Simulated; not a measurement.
# 2H-WSe2 3 layers, 2H (AA'): dipole of the cell against applied field, fitted and tested on a withheld row

System: 2H-WSe2 3 layers, 2H (AA'), 6 Se and 3 W in the cell. Cell as run: a = 3.281, b = 3.281, c = 34.170 Å, angles 90.0, 90.0, 120.0°, 9 atoms. From the study “3-layer 2H-WSe2 (2H stacking) in a perpendicular field”.

Method: plane-wave DFT, PBE-D3(BJ), built-in PAW; response to a field along the normal, atoms held. The program's warnings: xc potential rough in thin density. Semilocal functionals give gaps that are too small, and excitons are not included. Spin-orbit coupling is left out, which matters for the bands of elements this heavy.

Computed values, one withheld:

```
applied field (V/Å)  dipole of the cell (e·Å)
               -0.4                   -0.3471
               -0.3                   -0.2602
               -0.2                   -0.1734
               -0.1                   -0.0867
              -0.05                   -0.0433
                  0                    0.0000
               0.05                    0.0433
                0.1                    0.0867
                0.2                    0.1734
                0.3                    0.2602
                0.4                         ?
```

What dipole of the cell should the row at applied field = 0.4 V/Å hold? Fit a suitable law to the other rows.

**Law.** In a weak field the induced dipole is proportional to the field, so the points should lie on a straight line whose intercept is the permanent dipole. In symbols, p = c0 + c1 F, with dipole of the cell in e·Å.

**Fit.** Least squares on 10 rows: the means are -0.04 for F and -0.03471 for the value; the sums about the means are Sxx = 0.429 and Sxy = 0.372106. So c1 = Sxy/Sxx = 0.86738 and c0 = -0.03471 − c1 × (-0.04) = -1.4802e-5.

| applied field (V/Å) | computed | fit | computed − fit |
| --- | --- | --- | --- |
| -0.4 | -0.3471 | -0.34697 | -0.00013 |
| -0.3 | -0.2602 | -0.26023 | 0.00003 |
| -0.2 | -0.1734 | -0.17349 | 0.00009 |
| -0.1 | -0.0867 | -0.08675 | 0.00005 |
| -0.05 | -0.0433 | -0.04338 | 0.00008 |
| 0 | 0.0000 | -0.00001 | 0.00001 |
| 0.05 | 0.0433 | 0.04335 | -0.00005 |
| 0.1 | 0.0867 | 0.08672 | -0.00002 |
| 0.2 | 0.1734 | 0.17346 | -0.00006 |
| 0.3 | 0.2602 | 0.26020 | 0.00000 |

The slope, 0.867 e Å²/V, is the response of the cell; times 14.40 eV Å it is a polarisability volume α of 12.5 Å³. Over the cell's area of 9.324 Å², 4πα/A = 16.8 Å, which in a slab model is d (1 − 1/ε).

**Prediction.** At applied field = 0.4 V/Å the law predicts 0.34694 e·Å. The computed value is 0.3471 e·Å, 0.00016 above the prediction (under 0.1 % of it). The row lies beyond the fitted rows, so this is an extrapolation. The miss is 2.5 times the rms residual of the fit, 0.00007.

Measured cost of this study's runs, whether or not they are used above (PBE-D3(BJ), WSe2, 9 atoms, k-mesh 18×18×1, cutoff 420 eV), all on 4 threads of Arm Neoverse V1, shared host:

| run | runs | wall time |
| --- | --- | --- |
| SCF, bands and DOS | 1 | 70 s |
| SCF and bands | 10 | 71 to 75 s each |

[Logs are printed without paths, hosts, clocks, repeated set-up lines and the standing remarks that a program may print on its own settings, such as how far it seeks lower states.]

[Hosts, paths, dates, database ids (printed as entryN), source tags and the programs' standing remarks are cut or masked in the printed files.]

[Maps of the electrostatic potential energy from the program leave out the sawtooth potential of an applied field or a dipole correction, so their vacuum need not be flat; planar profiles and work functions include it.]
